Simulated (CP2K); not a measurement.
Consider trans-1,2-dichloroethylene at its PBE geometry (Å).

```xyz
6

Cl    2.1239    0.3699   -0.0020
C     0.5583   -0.3666    0.0009
C    -0.5583    0.3666   -0.0009
Cl   -2.1239   -0.3699    0.0020
H     0.5668   -1.4545    0.0040
H    -0.5668    1.4545   -0.0040
```

Method: CP2K XAS_TDP, all-electron GAPW, PBEh(45%), aug-pc-1, TDA, GW2X-corrected core level, no relativity.

Q: Predict the bright core excitations at the C K edge.

Leading lines: C2 287.22 eV. The leading line of an atom is its first one with 35 % of the strongest within 2.5 eV of its lowest line over the strength cut. Core ionisation energies at this level: C2 293.17 eV.

The first six lines of each atom with a strength over 0.0015:

| atom | energy (eV) | states | strength, one atom | above the computed threshold |
| --- | --- | --- | --- | --- |
| C2 (bonded to C, Cl and H), 2 alike | 287.22 | 1 | 0.0548 |  |
|  | 288.94 | 1 | 0.0473 |  |
|  | 290.92 | 1 | 0.0134 |  |
|  | 292.00 | 1 | 0.0047 |  |
|  | 292.65 | 2 | 0.0054 |  |
|  | 293.24 | 1 | 0.0029 | yes |

Lines are vertical, at one geometry, with no vibrational structure. GW2X ionisation energies and lines can be off by 1 to 2 eV either way, and a good line position may hide errors that cancel. These values hold no scalar relativity, about 0.1 eV for C 1s. Rydberg lines, and the discretised continuum above threshold, depend on the basis and the box.

The run (CP2K, core-level spectrum, PBEh(45%), all-electron, C2H2Cl2, 6 atoms, basis aug-pc-1) took 14 s on 2 threads of Arm Neoverse V2, shared host.

[Banner, clock and machine lines of the logs are left out without a mark of their own.]

[Logs are printed without paths, hosts, clocks, repeated set-up lines and the standing remarks that a program may print on its own settings, such as how far it seeks lower states.]

[Hosts, paths, dates, database ids (printed as entryN), source tags and the programs' standing remarks are cut or masked in the printed files.]
